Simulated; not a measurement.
## Co2CuP2: relaxing a made-up structure

Symmetry: R-3m, No. 166, trigonal system. Conventional cell: a = 2.808 Å, b = 2.808 Å, c = 27.523 Å, α = 90.00°, β = 90.00°, γ = 120.00°. Nearest to Cu lie 2 P at 2.21 Å. Nearest to Co lie 3 P at 2.14 Å. P has 3 Co at 2.14 Å and 1 Cu at 2.21 Å nearest. Farther neighbours are not listed.

```xyz
5
Lattice="1.4042 0.8107 9.1745 -1.4042 0.8107 9.1745 0.0000 -1.6214 9.1745" Properties=species:S:1:pos:R:3 pbc="T T T"
Cu    0.0000    0.0000   13.7617
Co    0.0000    0.0000    8.1870
Co    0.0000    0.0000   19.3365
P     0.0000    0.0000   11.5534
P     0.0000    0.0000   15.9701
```

| Property | Result |
| --- | --- |
| method | DFT, PBEsol, plane-wave PAW, files of the set soft_1, scalar-relativistic, ferromagnetic start, cell and ions relaxed at zero pressure; PAW set soft_1 (and 1 further level or step) |
| program | unnamed code |
| settings of one run | cutoff 420 eV, 10×10×10 k-mesh, Fermi-Dirac occupations, smearing width 0.05 eV, collinear spin, PAW set soft 1, starting moments 0.6 2 2 0 0 μB |
| cost | 2 runs, 4.1 min in all on 4 threads of Arm Neoverse V1, shared host (the runs of this entry) |
| notes | In doubt: warnings of the run leave room for a lower electronic state (in some of the runs), so energies may not be the lowest and differences between runs may mislead. The run is spin-polarised, with a total moment of 0.86 μB a cell (absolute 0.94). The program’s warnings: earlier solves read negative, negative dielectric reading and seeded moment not kept. Bands cross the Fermi level, so it is a metal or semimetal at this level. |
| space group, relaxed | R-3m |
| conventional cell | a = 2.808, b = 2.808, c = 27.523 Å; α = 90.0°, β = 90.0°, γ = 120.0° |
| volume per atom | 12.53 Å³ (guess 13.50) |
| total moment | 0.86 μB in the cell of 5 atoms |

Co2CuP2 relaxes to R-3m with a = 2.808, b = 2.808 and c = 27.523 Å. The guessed volume was 8 % too large.

[Logs are printed without paths, hosts, clocks, repeated set-up lines and the standing remarks that a program may print on its own settings, such as how far it seeks lower states.]

[Hosts, paths, dates, database ids (printed as entryN), source tags and the programs' standing remarks are cut or masked in the printed files.]
